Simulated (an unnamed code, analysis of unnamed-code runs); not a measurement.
## Migration in CsLiBr2 (P4/nmm): Li_i hop between interstitial places, charge 0

Wanted: path and barrier of a jump of Li in CsLiBr2 (P4/nmm) at charge 0. The case: Li_i hop between interstitial places, in a cell of 64 host atoms with 1 Li put in.

Method: plane-wave PAW DFT, PBEsol; nudged elastic band between two relaxed defect structures, in the unnamed code.

## 1. The structure

The cell holds 65 atoms: 16 Cs, 17 Li and 32 Br. Cell: a = 14.446 Å, b = 14.446 Å, c = 9.811 Å, α = 90.0°, β = 90.0°, γ = 90.0°. It derives from CsLiBr2 (space group P4/nmm). Nearest the centre at fractional (0.495, 0.380, 0.491): Li65 at 1.73 Å, Br10 at 2.42 Å, Br43 at 2.42 Å, Cs2 at 2.56 Å, Cs35 at 2.78 Å, Br28 at 4.22 Å, Br57 at 4.35 Å, Br12 at 4.35 Å.

The cell's shortest repeat is 9.8 Å.

## 2. Relaxation of the start point, charge 0

The ends come first: from an unrelaxed start the top is counted from too high an energy, and the barrier comes out too low. Small random displacements break the symmetry of the ideal sites, so that the defect can distort if it gains by it. The cell holds an odd number of electrons, so the run is spin-polarised with the moment held at 1 μB.

q0_M1.start/input.yaml

```yaml
crystal:
  lattice:
    - [10.21487051, 10.21487051, 0.0]
    - [-10.21487051, 10.21487051, 0.0]
    - [0.0, 0.0, 9.8110832]
  atoms:
    - { symbol: Cs, position: [0.125, 0.125, 0.2995137] }
    - { symbol: Cs, position: [0.375, 0.375, 0.2995137] }
    - { symbol: Cs, position: [0.125, 0.375, 0.7004863] }
    - { symbol: Cs, position: [0.375, 0.125, 0.7004863] }
    - { symbol: Li, position: [0.125, 0.375, 0.08388538] }
    - { symbol: Li, position: [0.375, 0.125, 0.08388538] }
    - { symbol: Li, position: [0.125, 0.125, 0.91611462] }
    - { symbol: Li, position: [0.375, 0.375, 0.91611462] }
    - { symbol: Br, position: [0.125, 0.125, 0.66383435] }
    - { symbol: Br, position: [0.375, 0.375, 0.66383435] }
    - { symbol: Br, position: [0.125, 0.375, 0.33616565] }
    - { symbol: Br, position: [0.375, 0.125, 0.33616565] }
    - { symbol: Br, position: [0.0, 0.0, 0.0] }
    - { symbol: Br, position: [0.25, 0.25, 0.0] }
    - { symbol: Br, position: [0.0, 0.25, 0.0] }
    - { symbol: Br, position: [0.25, 0.0, 0.0] }
    - { symbol: Cs, position: [0.125, 0.625, 0.2995137] }
    - { symbol: Cs, position: [0.375, 0.875, 0.2995137] }
    - { symbol: Cs, position: [0.125, 0.875, 0.7004863] }
    - { symbol: Cs, position: [0.375, 0.625, 0.7004863] }
    - { symbol: Li, position: [0.125, 0.875, 0.08388538] }
    - { symbol: Li, position: [0.375, 0.625, 0.08388538] }
    - { symbol: Li, position: [0.125, 0.625, 0.91611462] }
    - { symbol: Li, position: [0.375, 0.875, 0.91611462] }
    - { symbol: Br, position: [0.125, 0.625, 0.66383435] }
    - { symbol: Br, position: [0.375, 0.875, 0.66383435] }
    - { symbol: Br, position: [0.125, 0.875, 0.33616565] }
    - { symbol: Br, position: [0.375, 0.625, 0.33616565] }
    - { symbol: Br, position: [0.0, 0.5, 0.0] }
    - { symbol: Br, position: [0.25, 0.75, 0.0] }
    - { symbol: Br, position: [0.0, 0.75, 0.0] }
    - { symbol: Br, position: [0.25, 0.5, 0.0] }
    - { symbol: Cs, position: [0.625, 0.125, 0.2995137] }
    - { symbol: Cs, position: [0.875, 0.375, 0.2995137] }
    - { symbol: Cs, position: [0.625, 0.375, 0.7004863] }
    - { symbol: Cs, position: [0.875, 0.125, 0.7004863] }
    - { symbol: Li, position: [0.625, 0.375, 0.08388538] }
    - { symbol: Li, position: [0.875, 0.125, 0.08388538] }
    - { symbol: Li, position: [0.625, 0.125, 0.91611462] }
    - { symbol: Li, position: [0.875, 0.375, 0.91611462] }
    - { symbol: Br, position: [0.625, 0.125, 0.66383435] }
    - { symbol: Br, position: [0.875, 0.375, 0.66383435] }
    - { symbol: Br, position: [0.625, 0.375, 0.33616565] }
    - { symbol: Br, position: [0.875, 0.125, 0.33616565] }
    - { symbol: Br, position: [0.5, 0.0, 0.0] }
    - { symbol: Br, position: [0.75, 0.25, 0.0] }
    - { symbol: Br, position: [0.5, 0.25, 0.0] }
    - { symbol: Br, position: [0.75, 0.0, 0.0] }
    - { symbol: Cs, position: [0.625, 0.625, 0.2995137] }
    - { symbol: Cs, position: [0.875, 0.875, 0.2995137] }
    - { symbol: Cs, position: [0.625, 0.875, 0.7004863] }
    - { symbol: Cs, position: [0.875, 0.625, 0.7004863] }
    - { symbol: Li, position: [0.625, 0.875, 0.08388538] }
    - { symbol: Li, position: [0.875, 0.625, 0.08388538] }
    - { symbol: Li, position: [0.625, 0.625, 0.91611462] }
    - { symbol: Li, position: [0.875, 0.875, 0.91611462] }
    - { symbol: Br, position: [0.625, 0.625, 0.66383435] }
    - { symbol: Br, position: [0.875, 0.875, 0.66383435] }
    - { symbol: Br, position: [0.625, 0.875, 0.33616565] }
    - { symbol: Br, position: [0.875, 0.625, 0.33616565] }
    - { symbol: Br, position: [0.5, 0.5, 0.0] }
    - { symbol: Br, position: [0.75, 0.75, 0.0] }
    - { symbol: Br, position: [0.5, 0.75, 0.0] }
    - { symbol: Br, position: [0.75, 0.5, 0.0] }
    - { symbol: Li, position: [0.5, 0.5, 0.5] }
basis:
  ecutwfc: 420
  xc_grid: 2
hamiltonian:
  xc: pbesol
kpoints:
  mp_grid: { grid: [1, 1, 1], shift: [0.25, 0.25, 0.25] }
magnetization:
  spin_polarized: true
  initial_magnetization: 1
  spin_locking: { lock_magnetization: hard }
scf:
  occupations: { method: fixed }
  max_iter: 150
output:
  forces: true
relax:
  f_tol: 0.02
  max_steps: 70
  random_displacement: { amplitude: 0.03, seed: 7530 }
```

On the command line:

```bash
$ dft run input.yaml --threads 32 --pin off --max-ram 84787MiB --backend cuda --events-out ev --progress --plain --runs-dir out --max-vram 78GiB
```

The program printed:

```text
[...]
Engine: dft, aarch64-unknown-linux-gnu
[...]
Pseudopotential: Cs, paw, valence charge 9, recommended cutoff 420 eV (normal), Cs.paw
Pseudopotential: Li, paw, valence charge 3, recommended cutoff 420 eV (normal), Li.paw
Pseudopotential: Br, paw, valence charge 7, recommended cutoff 420 eV (normal), Br.paw
Functional definition: PBEsol
[...]
Crystal: 65 atoms, lattice volume = 2047.447 Å³
Basis set: ecut = 420 eV, 39949 PW (Γ), exchange–correlation on 200×200×144 points (8 copies of the dense FFT grid, shifted against one another)
Bands: 275, of which v1, the nominal top of the filled ones, is band 210 counted from 1 (209 counted from 0)
[...]
SCF iter   8: F=-180496.317526 eV  HF=-180496.317525 eV  |F-HF|=7.24e-7  |Δ(HF+E_count)|=   4.97e-5  Δρ=3.55e-6 (↑3.55e-6 ↓3.42e-6)  dr2=2.56e-6  dr2_m=2.49e-8  M=1.000 μB ∫|m|=1.048 μB  ethr=2.39e-9  [...]
SCF 1 converged in 8 iterations: F = -180496.317526 eV  dr2 = 2.56e-6
[...]
relax step   1: F+E_penalty+E_count = -180496.31752574 eV  Δ(F+E_penalty+E_count) = +0.000e0 eV  max|allowed force component| = 3.670e-1 eV/Å  Δτ_max = 0.0000 Å  (8 SCF iters, dr2 threshold 1.00e-5 eV [...]
[...]
SCF iter   1: F=—  HF=-180496.824262 eV  |F-HF|=—  |Δ(HF+E_count)|=         —  Δρ=1.88e-3 (↑1.88e-3 ↓1.43e-3)  dr2=1.15e0  dr2_m=7.72e-3  M=1.000 μB ∫|m|=1.057 μB  β_m=0.30  ethr=2.76e-4  ⟨swp⟩=1.5  H [...]
[...]
SCF 6 converged in 6 iterations: F = -180496.901972 eV  dr2 = 1.10e-8
relax step   6: F+E_penalty+E_count = -180496.90197207 eV  Δ(F+E_penalty+E_count) = -1.659e-3 eV  max|allowed force component| = 7.622e-3 eV/Å  Δτ_max = 0.0192 Å  (6 SCF iters, accepted)
SCF converged after 6 iterations
[...]
```

It took 6.1 s on 1 × NVIDIA GB200 with 32 threads of Arm Neoverse V2, shared host; peak memory 1.6 GiB.

Step by step:

```
step  energy less that of the first step (eV)  largest force component (eV/Å)
   1                                   0.0000                          0.3670
   2                                  -0.2517                          0.1417
   3                                  -0.4578                          0.1880
   4                                  -0.5595                          0.0783
   5                                  -0.5828                          0.0265
   6                                  -0.5844                          0.0076
```

The atoms that moved most (Å, from the sites as typed, ahead of the random displacement, the mean shift of all atoms taken out):

```
atom      dx      dy      dz  length
Br57  -0.001  -0.392  -0.181   0.432
Br43  -0.384   0.002   0.183   0.425
Br10   0.001   0.384  -0.182   0.425
Br28   0.384   0.001   0.182   0.425
Cs20  -0.294  -0.002   0.200   0.355
Cs35   0.293   0.000   0.201   0.355
Cs49  -0.001   0.289  -0.205   0.354
 Cs2   0.001  -0.288  -0.203   0.352
```

Neighbours of Li65 at the end:

```
atom  distance (Å)
Br57         2.587
Br43         2.596
Br28         2.597
Br10         2.597
Cs49         3.576
Cs35         3.577
Cs20         3.578
 Cs2         3.579
```

This step gave:

- free energy: -180496.9020 eV
- total moment: 1 μB
- integral of the absolute spin density: 1.042 μB
- spin contamination: 3.34e-4
- r.m.s. move of the farther half of the atoms: 0.06417 Å
- largest move from the ideal geometry of this structure, a common shift of the far atoms taken out: 0.4315 Å

The relaxation gained 0.584 eV and ended with a largest force component of 0.0076 eV/Å.

## 3. Relaxation of the end point, charge 0

The end point is relaxed in the same cell and settings, so that the two energies compare. Atoms more than 3.2 Å from the middle of the hop start where the first relaxation left them, the nearer ones on or close to their ideal places, with small random displacements.

q0_M1.end/input.yaml

```yaml
crystal:
  lattice:
    - [10.21487051, 10.21487051, 0.0]
    - [-10.21487051, 10.21487051, 0.0]
    - [0.0, 0.0, 9.8110832]
  atoms:
    - { symbol: Cs, position: [0.12219993, 0.12196248, 0.29921834] }
    - { symbol: Cs, position: [0.375, 0.375, 0.2995137] }
[... 1 atom line left out ...]
    - { symbol: Cs, position: [0.37594278, 0.12676765, 0.69493939] }
[... 3 atom lines left out ...]
    - { symbol: Li, position: [0.37932725, 0.37910654, 0.90499338] }
[... 1 atom line left out ...]
    - { symbol: Br, position: [0.375, 0.375, 0.66383435] }
[... 1 atom line left out ...]
    - { symbol: Br, position: [0.37323852, 0.12039819, 0.33231205] }
[... 15 atom lines left out ...]
    - { symbol: Br, position: [0.39373414, 0.60596433, 0.35475426] }
[... 4 atom lines left out ...]
    - { symbol: Cs, position: [0.62396333, 0.12656166, 0.30518497] }
[... 1 atom line left out ...]
    - { symbol: Cs, position: [0.625, 0.375, 0.7004863] }
[... 1 atom line left out ...]
    - { symbol: Li, position: [0.62053789, 0.37926509, 0.09519887] }
[... 5 atom lines left out ...]
    - { symbol: Br, position: [0.625, 0.375, 0.33616565] }
[... 13 atom lines left out ...]
    - { symbol: Br, position: [0.6056637, 0.60560814, 0.64541826] }
[... 7 atom lines left out ...]
    - { symbol: Li, position: [0.4896, 0.2604, 0.483] }
basis:
  ecutwfc: 420
  xc_grid: 2
hamiltonian:
  xc: pbesol
kpoints:
  mp_grid: { grid: [1, 1, 1], shift: [0.25, 0.25, 0.25] }
magnetization:
  spin_polarized: true
  initial_magnetization: 1
  spin_locking: { lock_magnetization: hard }
scf:
  occupations: { method: fixed }
  max_iter: 150
output:
  forces: true
relax:
  f_tol: 0.02
  max_steps: 70
  random_displacement: { amplitude: 0.01, seed: 7530 }
```

The program printed:

```text
[... repeated set-up lines and file paths are left out, and long positions are rounded to six places ...]
[...]
Crystal: 65 atoms, lattice volume = 2047.447 Å³
Basis set: ecut = 420 eV, 39949 PW (Γ), exchange–correlation on 200×200×144 points (8 copies of the dense FFT grid, shifted against one another)
Bands: 275, of which v1, the nominal top of the filled ones, is band 210 counted from 1 (209 counted from 0)
[...]
relax step   1: F+E_penalty+E_count = -180495.92450486 eV  Δ(F+E_penalty+E_count) = +0.000e0 eV  max|allowed force component| = 4.800e-1 eV/Å  Δτ_max = 0.0000 Å  (9 SCF iters, dr2 threshold 1.00e-5 eV [...]
[...]
relax step   8: F+E_penalty+E_count = -180496.85894104 eV  Δ(F+E_penalty+E_count) = -3.985e-2 eV  max|allowed force component| = 1.399e-1 eV/Å  Δτ_max = 0.1957 Å  (6 SCF iters, dr2 threshold 1.31e-5 e [...]
[...]
relax step  14: F+E_penalty+E_count = -180496.90212552 eV  Δ(F+E_penalty+E_count) = -7.349e-8 eV  max|allowed force component| = 2.883e-3 eV/Å  Δτ_max = 0.0000 Å  (3 SCF iters, accepted)
[...]
```

It took 14 s on 1 × NVIDIA GB200 with 32 threads; peak memory 1.6 GiB; 48 s of CPU time.

The steps of the relaxation:

```
step  energy less that of the first step (eV)  largest force component (eV/Å)
   1                                   0.0000                          0.4800
   2                                  -0.4323                          0.2399
   3                                  -0.6841                          0.1695
   4                                  -0.8132                          0.0901
   5                                  -0.8461                          0.0393
   6                                  -0.8577                          0.0619
   7                                  -0.8946                          0.1143
   8                                  -0.9344                          0.1399
   9                                  -0.9712                          0.0131
  10                                  -0.9712                          0.0131
  11                                  -0.9746                          0.0450
  12                                  -0.9757                          0.0348
  13                                  -0.9776                          0.0028
  14                                  -0.9776                          0.0029
```

The atoms that moved most (Å, from the sites as typed, ahead of the random displacement):

```
atom      dx      dy      dz  length
Br28  -0.453   0.027  -0.221   0.505
Br41  -0.449   0.024  -0.225   0.503
Br12  -0.028   0.452   0.217   0.502
Br57  -0.030   0.451   0.215   0.501
Br43   0.001  -0.389   0.181   0.429
Br10   0.385  -0.007  -0.183   0.426
Cs49   0.008  -0.324   0.253   0.412
Cs33   0.317  -0.009  -0.259   0.410
```

Neighbours of Li65 at the end:

```
atom  distance (Å)
Br12         2.587
Br41         2.595
Br43         2.597
Br10         2.598
 Cs4         3.573
Cs35         3.575
Cs33         3.575
 Cs2         3.575
```

This step gave:

```
free energy                                                                                       : -180496.9021 eV
total moment                                                                                      : 1 μB
integral of the absolute spin density                                                             : 1.042 μB
spin contamination                                                                                : 3.35e-4
r.m.s. move of the farther half of the atoms                                                      : 0.06481 Å
largest move from the ideal geometry of this structure, a common shift of the far atoms taken out : 0.4330 Å
```

The relaxation gained 0.978 eV and ended with a largest force component of 0.0029 eV/Å. The end lies within 1 meV of the start.

[end of part 1 of 3]

[Logs are printed without paths, hosts, clocks, repeated set-up lines and the standing remarks that a program may print on its own settings, such as how far it seeks lower states.]

[Hosts, paths, dates, database ids (printed as entryN), source tags and the programs' standing remarks are cut or masked in the printed files.]
